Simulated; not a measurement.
# What other settings do to the phonons of BaMgHN (built on the sites of a database entry of Ba2HN)

Aim: a phonon run on BaMgHN (built on the sites of a database entry of Ba2HN) at the usual settings, then tests of other inputs against it.

Main program and level: unnamed code; DFT LDA, scalar-relativistic, plane waves, PAW.

The structure was built from a prototype and need not be the compound's stable phase.

### 1. The starting structure

Symmetry: R3m, No. 160, trigonal system. Conventional cell: a = 3.473 Å, b = 3.473 Å, c = 18.007 Å, α = 90.00°, β = 90.00°, γ = 120.00°. Nearest to Mg lie 3 N at 2.22 Å. Nearest to Ba lie 3 N at 2.55 Å and 3 H at 2.87 Å. Nearest to H lie 3 Mg at 2.46 Å and 3 Ba at 2.87 Å. N has 3 Mg at 2.22 Å and 3 Ba at 2.55 Å nearest. Farther neighbours and most contacts between anions are not listed.

### 2. Linear response at the zone centre

The cell comes from relaxations at this level that are not shown. The zone centre comes first: it holds the modes that light can see, as far as symmetry allows. The response to a homogeneous field gives the Born charges and the dielectric tensor, and its change with displacement the Raman tensors.

Input file input.yaml:

```yaml
crystal:
  lattice:
    - [1.7364178466, 1.0025229554, 6.0024069404]
    - [-1.7364178466, 1.0025229554, 6.0024069404]
    - [0.0, -2.0050409781, 6.0024077642]
  atoms:
    - { symbol: Mg, position: [0.2367323637, 0.2367323637, 0.2367323637] }
    - { symbol: Ba, position: [0.7633362164, 0.7633362164, 0.7633362164] }
    - { symbol: H, position: [-0.0176594457, -0.0176594457, -0.0176594457] }
    - { symbol: "N", position: [0.5175908657, 0.5175908657, 0.5175908657] }
kpoints:
  mp_grid: { grid: [9, 9, 9] }
hamiltonian:
  xc: lda
scf:
  occupations: { method: fixed }
output:
  eigenvalues: true
phonons:
  method: dfpt
  dielectric: true
  rigid_motions: translations
  raman: true
```

Command:

```bash
$ dft run input.yaml --threads 4 --pin off --max-ram 7168MiB --backend cpu --events-out ev --progress --plain --runs-dir out
```

Numbers of over 12 decimals in the logs are rounded to 6 here.

The program printed:

```text
Engine: dft, aarch64-unknown-linux-gnu
Pseudopotentials: kind: paw
Pseudopotential: Mg, paw, valence charge 10, recommended cutoff 420 eV (normal), Mg.paw
Pseudopotential: Ba, paw, valence charge 10, recommended cutoff 420 eV (normal), Ba.paw
Pseudopotential: H, paw, valence charge 1, recommended cutoff 420 eV (normal), H.paw
Pseudopotential: N, paw, valence charge 5, recommended cutoff 420 eV (normal), N.paw
Functional definition: SPW92
  exchange = slater_x
  correlation = pw_c
Crystal: 4 atoms, lattice volume = 62.694 Å³
Basis set: ecut = 420 eV, 1239 PW (Γ), exchange–correlation on 90×90×90 points (8 copies of the dense FFT grid, shifted against one another)
Bands: 17, of which v1, the nominal top of the filled ones, is band 13 counted from 1 (12 counted from 0)
Symmetry: 6 space group operations
k-points: 205 of 729 (irreducible under 2 space group operations, time reversal used)
Non-local potential: Mg, projectors of the file, l = 0: 3, l = 1: 2, l = 2: 1
Non-local potential: Ba, projectors of the file, l = 0: 3, l = 1: 2, l = 2: 2, l = 3: 2
Non-local potential: H, projectors of the file, l = 0: 2, l = 1: 1
Non-local potential: N, projectors of the file, l = 0: 2, l = 1: 2, l = 2: 1
PAW form: soft (Blöchl's): semilocal exchange-correlation on the pseudo side does not see the compensation charge
PAW frozen core: Mg, regenerated for the run's functional, and the local potential with it (the file was generated under x = pbe(κ = 0.804, μ = 0.219515), c = pbe(β = 0.066725))
PAW frozen core: Ba, regenerated for the run's functional, and the local potential with it (the file was generated under x = pbe(κ = 0.804, μ = 0.219515), c = pbe(β = 0.066725))
PAW frozen core: N, regenerated for the run's functional, and the local potential with it (the file was generated under x = pbe(κ = 0.804, μ = 0.219515), c = pbe(β = 0.066725))
PAW one-centre angular grid: Mg, 110 points (default); XC on 64 Gauss nodes
PAW one-centre angular grid: Ba, 194 points (default); XC on 64 Gauss nodes
PAW one-centre angular grid: H, 110 points (default); XC on 64 Gauss nodes
PAW one-centre angular grid: N, 110 points (default); XC on 64 Gauss nodes
Initial density: superposition of atomic densities (neutral atoms: chi_scale 0, normalization atom), corrected by the library's trained network
Initial wavefunctions: pseudopotential atomic-orbital guess
Functional: x = slater, c = lda
SCF iter   1: F=—  HF=-8072.521761 eV  |F-HF|=—  |Δ(HF+E_count)|=         —  Δρ=1.00e-2  dr2=6.55e-2  ethr=1.77e-3  ⟨swp⟩=4.5  Hψ=16918  notcnv=0  defer=336
preconditioner: auto → none  [insulator: Δε(μ)=1.093 eV  Ē_g=10.686 eV  n_scr=16 (ndim 8)  ℏωp=18.8 eV  f_vac=0.000  ε∞_Penn≈4.1]
SCF iter   2: F=—  HF=-8072.516675 eV  |F-HF|=—  |Δ(HF+E_count)|=   5.09e-3  Δρ=9.41e-3  dr2=7.69e-2  ethr=2.52e-4  ⟨swp⟩=2.6  Hψ=6715  notcnv=0  defer=404
SCF iter   3: F=—  HF=-8072.503223 eV  |F-HF|=—  |Δ(HF+E_count)|=   1.35e-2  Δρ=2.95e-3  dr2=6.97e-3  ethr=2.52e-4  ⟨swp⟩=2.9  Hψ=5130  notcnv=0  defer=406
SCF iter   4: F=—  HF=-8072.501707 eV  |F-HF|=—  |Δ(HF+E_count)|=   1.52e-3  Δρ=7.41e-4  dr2=2.19e-4  ethr=2.68e-5  ⟨swp⟩=2.9  Hψ=6074  notcnv=0  defer=407
SCF iter   5: F=—  HF=-8072.501657 eV  |F-HF|=—  |Δ(HF+E_count)|=   5.00e-5  Δρ=2.27e-4  dr2=1.81e-5  ethr=8.42e-7  ⟨swp⟩=2.2  Hψ=5552  notcnv=0  defer=385
SCF iter   6: F=—  HF=-8072.501655 eV  |F-HF|=—  |Δ(HF+E_count)|=   2.22e-6  Δρ=4.87e-5  dr2=1.99e-6  ethr=6.95e-8  ⟨swp⟩=2.3  Hψ=4817  notcnv=0  defer=184
SCF iter   7: F=—  HF=-8072.501627 eV  |F-HF|=—  |Δ(HF+E_count)|=   2.74e-5  Δρ=1.38e-5  dr2=8.94e-8  ethr=7.64e-9  ⟨swp⟩=2.0  Hψ=4642  notcnv=0  defer=37
SCF iter   8: F=—  HF=-8072.501627 eV  |F-HF|=—  |Δ(HF+E_count)|=   9.38e-9  Δρ=3.22e-6  dr2=4.26e-9  ethr=3.44e-10  ⟨swp⟩=2.3  Hψ=5131  notcnv=0  defer=36
SCF iter   9: F=—  HF=-8072.501627 eV  |F-HF|=—  |Δ(HF+E_count)|=  8.52e-10  Δρ=5.07e-7  dr2=1.02e-10  ethr=1.64e-11  ⟨swp⟩=2.4  Hψ=5332  notcnv=0  defer=37
SCF iter  10: F=-8072.501627 eV  HF=-8072.501627 eV  |F-HF|=3.64e-12  |Δ(HF+E_count)|=  2.55e-11  Δρ=7.85e-8  dr2=2.06e-12  ethr=1.00e-12  ⟨swp⟩=9.1  Hψ=24511  notcnv=0
SCF 1 converged in 10 iterations: F = -8072.501627 eV  dr2 = 2.06e-12
  greatest PAW one-centre occupation: 1.000 electrons in one spin orbital (limit 2), on the Mg atom at site 0 (counted from 0), in its partial waves of l = 1
NSCF: frozen V_eff on 10 k-points
DFPT response loops at Γ: preconditioner auto → Resta (q_TF=auto, 2.356 Å⁻¹)  ε∞=7.0 (no band partly filled); β = 1.00, the filter's whole step (`scf.mixing.beta` (0.50) is not read by the response loops at its default; to damp them type it under 1.00, their step now; it binds the ground state too); Broyden in place of MSR1
── the response to a field inside a basis, on 12×12×12 k-points: an SCF that follows is theirs, and a resumed run solves both again ──
Bands: 14, of which v1, the nominal top of the filled ones, is band 13 counted from 1 (12 counted from 0)
k-points: 182 of 1728 (time reversal used)
Initial density: handed on by an earlier stage of this run
Initial wavefunctions: pseudopotential atomic-orbital guess (no wavefunctions were taken with the density)
Eigensolver: Dense (182 Hₖ)
SCF iter   1: F=—  HF=-8072.502172 eV  |F-HF|=—  |Δ(HF+E_count)|=         —  Δρ=2.21e-4  dr2=6.45e-6  ethr=1.00e-1
preconditioner: auto → none  [insulator: Δε(μ)=1.165 eV  Ē_g=8.687 eV  n_scr=16 (ndim 8)  ℏωp=18.8 eV  f_vac=0.000  ε∞_Penn≈5.7]
SCF iter   2: F=—  HF=-8072.502174 eV  |F-HF|=—  |Δ(HF+E_count)|=   1.15e-6  Δρ=1.21e-4  dr2=7.41e-6  ethr=2.48e-8
SCF iter   3: F=—  HF=-8072.502173 eV  |F-HF|=—  |Δ(HF+E_count)|=   2.14e-7  Δρ=8.83e-5  dr2=3.65e-6  ethr=2.48e-8
SCF iter   4: F=—  HF=-8072.502173 eV  |F-HF|=—  |Δ(HF+E_count)|=   4.48e-7  Δρ=1.96e-5  dr2=8.03e-8  ethr=1.41e-8
SCF iter   5: F=—  HF=-8072.502173 eV  |F-HF|=—  |Δ(HF+E_count)|=   1.05e-8  Δρ=3.64e-6  dr2=2.83e-9  ethr=3.09e-10
SCF iter   6: F=—  HF=-8072.502173 eV  |F-HF|=—  |Δ(HF+E_count)|=   1.07e-9  Δρ=7.84e-7  dr2=4.52e-10  ethr=1.09e-11
SCF iter   7: F=-8072.502173 eV  HF=-8072.502173 eV  |F-HF|=9.09e-13  |Δ(HF+E_count)|=  7.91e-11  Δρ=1.87e-7  dr2=1.02e-11  ethr=1.74e-12
SCF 1 converged in 7 iterations: F = -8072.502173 eV  dr2 = 1.02e-11
DFPT response loops at Γ: preconditioner auto → Resta (q_TF=auto, 2.356 Å⁻¹)  ε∞=7.2 (no band partly filled); β = 1.00, the filter's whole step (`scf.mixing.beta` (0.50) is not read by the response loops at its default; to damp them type it under 1.00, their step now; it binds the ground state too); Broyden in place of MSR1
DFPT response loops at Γ: mixed as the last ones told, above
SCF converged after 10 iterations
Free energy (F): -8072.501627 eV
Harris-Foulkes:  -8072.501627 eV  (|F-HF|=3.64e-12)
Internal energy: -8072.501627 eV  (E = F + TS)
E sigma→0 (E₀):  -8072.501627 eV
Fermi energy:    7.962383 eV
--- Per-component energies (eV) ---
  E_band       = -343.381980
  E_kinetic    = 391.310869
  E_local      = -2244.171937  (includes V_loc(G=0)·N_el)
  E_nonlocal   = 205.338905
  E_hartree    = 827.853649
  E_xc         = -266.272980
  E_vxc        = -263.862250  (∫ρ·V_xc dr)
  E_paw        = -5447.418718  (= ΣΔE_a)
  E_vpaw       = -87.703921  (= ΣTr[D̂ρ^β])
  E_aug_tail   = -0.000949  (compensation charges beyond the density's cutoff)
  E_ewald      = -1539.653505
  E_core_change = 0.513039  (= ΣΔE_core)
  E_smearing   = -0.000000  (= −TS)
  E_closure    = -0.000000  (closes the sum)
  Σ components = -8072.501627   (vs F -8072.501627, Δ=0.00e0)
--- Band table (eV; the first three rows and the last of 205) ---
  k-point 0: bands = [... 9 lower, 4.2864, 6.5677, 7.5511, 7.5511, 11.0020, 12.8469, 12.8469, 13.4761]
  k-point 1: bands = [... 9 lower, 4.2298, 6.8323, 7.4934, 7.5585, 11.0420, 12.1016, 13.0401, 13.4298]
  k-point 2: bands = [... 9 lower, 4.2251, 6.8030, 7.5272, 7.6604, 10.5621, 11.8198, 13.2294, 13.6871]
  k-point 204: bands = [... 9 lower, 3.9521, 6.9385, 7.5748, 7.7395, 10.3914, 11.8924, 12.8477, 13.0335]
--- Phonons (Γ-DFPT): 8 representative perturbations + reference, on 205 of 729 k-points (Σ response iterations 27) ---
  k mesh reduced under 2 symmetry operations, with k and −k counted as one. Each operation leaves every solved perturbation unchanged. A smaller set is not considered because the run solves the response to a homogeneous field
  ASR residual: 4.167e-5 → 0.000e0 eV/Å²; symmetrization residual: 1.615e-4 eV/Å²
  ASR residual per site (eV/Å²): 4.17e-5 1.01e-5 1.28e-5 1.85e-5
  Γ frequencies (cm⁻¹): 0.00 0.00 0.00 140.82 140.82 237.46 237.46 301.72 396.23 408.83 408.83 780.48
  ε∞ (high-frequency dielectric tensor):
        8.604402     0.000000     0.000000
        0.000000     8.604402    -0.000000
        0.000000    -0.000000     6.869574
  ε⁰ (static dielectric tensor: ions relaxed, cell fixed):
       48.077591    -0.000000     0.000000
       -0.000000    48.077591    -0.000009
        0.000000    -0.000009    15.509629
  ε⁰ − ε∞ (ionic part):
       39.473189    -0.000000     0.000000
       -0.000000    39.473189    -0.000008
        0.000000    -0.000008     8.640055
  softest optical mode at Γ: 140.82 cm⁻¹; the repairs (sum rule, projections) moved no ω² at Γ by more than (22.94 cm⁻¹)²
  Born effective charges Z* (e; rows j = field, columns β = displacement):
    site 0:
         2.15803    0.00000    0.00000
        -0.00000    2.15803   -0.00000
         0.00000   -0.00000    1.99762
    site 1:
         2.80554    0.00000    0.00000
         0.00000    2.80554   -0.00000
        -0.00000   -0.00000    2.01236
    site 2:
        -1.27409    0.00000    0.00000
        -0.00000   -1.27409   -0.00000
        -0.00000   -0.00000   -1.31758
    site 3:
        -3.68948    0.00000    0.00000
        -0.00000   -3.68948    0.00000
        -0.00000    0.00000   -2.69240
  Z* charge neutrality: 1.070e-3 e pre-enforcement
  solved inside a basis spanned on kpoints, on 12×12×12 k-points: ε∞ is read to err by 2.6e-2, Z* by 1.3e-2 e (field_mesh: kpoints solves on kpoints); Z* is corrected for what the basis lacks
  Raman tensors (in the event stream and the table raman_tensors.tsv): an entry may err by 1.0e0 Å², one of the second-order susceptibility by 9.9e0 pm/V (basis, points and sum rule); their sum over the sites missed zero by 1.233e-4 Å² ahead of its enforcement
  optical modes at Γ without the LO–TO term, one row a degenerate level:
      ω (cm⁻¹)  modes    IR ((D/Å)²/amu)  static Raman (Å⁴/amu)  depolarisation
        140.82      2             0.3142                25.9969           0.750
        237.46      2           129.7775              1912.8885           0.750
        301.72      1             0.9996              1807.9511           0.000
        396.23      1            32.2476                46.4240           0.711
        408.83      2             0.5432               108.0202           0.750
        780.48      1            22.8940              1002.1015           0.053
  optical modes at Γ + LO–TO along q̂ = [1.0000, 0.0000, 0.0000]:
      ω (cm⁻¹)  modes    IR ((D/Å)²/amu)  static Raman (Å⁴/amu)  depolarisation
        140.82      1             0.1571                12.9984           0.750
        141.09      1             0.0024                31.6970           0.750
        237.46      1            64.8887               956.4442           0.750
        301.72      1             0.9996              1807.9511           0.000
        396.23      1            32.2476                46.4240           0.711
        407.85      1             0.1499                87.1506           0.750
        408.83      1             0.2716                54.0101           0.750
        561.57      1            65.1651              6881.2835           0.750
        780.48      1            22.8940              1002.1015           0.053
  optical modes at Γ + LO–TO along q̂ = [0.0000, 1.0000, 0.0000]:
      ω (cm⁻¹)  modes    IR ((D/Å)²/amu)  static Raman (Å⁴/amu)  depolarisation
        140.82      1             0.1571                12.9984           0.750
        141.09      1             0.0024                31.6970           0.750
        237.46      1            64.8887               956.4442           0.750
        301.72      1             0.9996              1807.9511           0.000
        396.23      1            32.2476                46.4240           0.711
        407.85      1             0.1499                87.1506           0.750
        408.83      1             0.2716                54.0101           0.750
        561.57      1            65.1651              6881.2835           0.750
        780.48      1            22.8940              1002.1015           0.053
  optical modes at Γ + LO–TO along q̂ = [0.0000, 0.0000, 1.0000]:
      ω (cm⁻¹)  modes    IR ((D/Å)²/amu)  static Raman (Å⁴/amu)  depolarisation
        140.82      2             0.3142                25.9969           0.750
        237.46      2           129.7775              1912.8885           0.750
        303.94      1             0.0724              2079.5330           0.000
        408.83      2             0.5432               108.0202           0.750
        527.56      1            16.7907              3444.6969           0.038
        874.36      1            39.2781              1989.9774           0.085
```

Elapsed: 7.7 min, on 4 threads of Arm Neoverse V1, shared host; peak memory 2.1 GiB.

Reading the cycles: dr2 is the Hartree energy of the density residual (eV), the measure of convergence; HF is the Harris–Foulkes estimate of the energy, which meets the free energy F at convergence.

Numbers from this step:

```yaml
gap_on_the_k_mesh: 1.219 eV
volume_per_atom: 15.67 Å³
sum_rule_residual_before_enforcement: 4.17e-5 eV/Å²
miss_of_the_charge_sum_rule: 0.001070 e
estimated_error_of_the_dielectric_tensor: 0.02611
estimated_error_of_the_born_charges: 0.01289 e
point_group: 3m
highest_optical_mode_at_the_zone_centre_no_lo_to_term: 780.5 cm⁻¹
lowest_optical_zone_centre_mode: 140.8 cm⁻¹
mean_high_frequency_dielectric_constant: 8.026
largest_born_charge_third_of_the_trace: -3.357 e
mean_static_dielectric_constant: 37.22
top_of_the_zone_centre_spectrum_with_the_field: 874.4 cm⁻¹
```

Without the LO-TO term. Patterns of degenerate modes are one choice out of their space. Modes at Γ, with each element's share of the kinetic energy:

```
mode  frequency (cm⁻¹)  symmetry  Mg %  Ba %  H %  N %
   1               0.0  acoustic    14    78    1    8
   2               0.0  acoustic    14    78    1    8
   3               0.0  acoustic    14    78    1    8
   4             140.8         E    72    19    1    8
   5             140.8         E    72    19    1    8
   6             237.5         E     4     3   63   31
   7             237.5         E     4     3   63   31
   8             301.7        A1    60    22    1   17
   9             396.2        A1    26     0    9   65
  10             408.8         E    10     0   36   53
  11             408.8         E    10     0   36   53
  12             780.5        A1     0     0   90   10
```

Displacements in mode 4 (140.8 cm⁻¹), the largest set to 1:
```
Mg1  1.00  0.00  0.00
Ba2 -0.22  0.00  0.00
H3  -0.43  0.00  0.00
N4   0.44  0.00  0.00
```

Displacements in mode 7 (237.5 cm⁻¹), the largest set to 1:
```
Mg1 -0.05  0.00  0.00
Ba2 -0.02  0.00  0.00
H3   1.00  0.00  0.00
N4   0.19  0.00  0.00
```

Before it was imposed, the acoustic sum rule was missed by 4.2e-5 eV/Å² and the charge sum rule by 0.0011 e. Small misses are needed for a sound result but don't prove that mesh and cutoff are converged. The lowest optical mode is real, 141 cm⁻¹.

(Part 1 of 2 ends here.)

[Logs are printed without paths, hosts, clocks, repeated set-up lines and the standing remarks that a program may print on its own settings, such as how far it seeks lower states.]

[Hosts, paths, dates, database ids (printed as entryN), source tags and the programs' standing remarks are cut or masked in the printed files.]
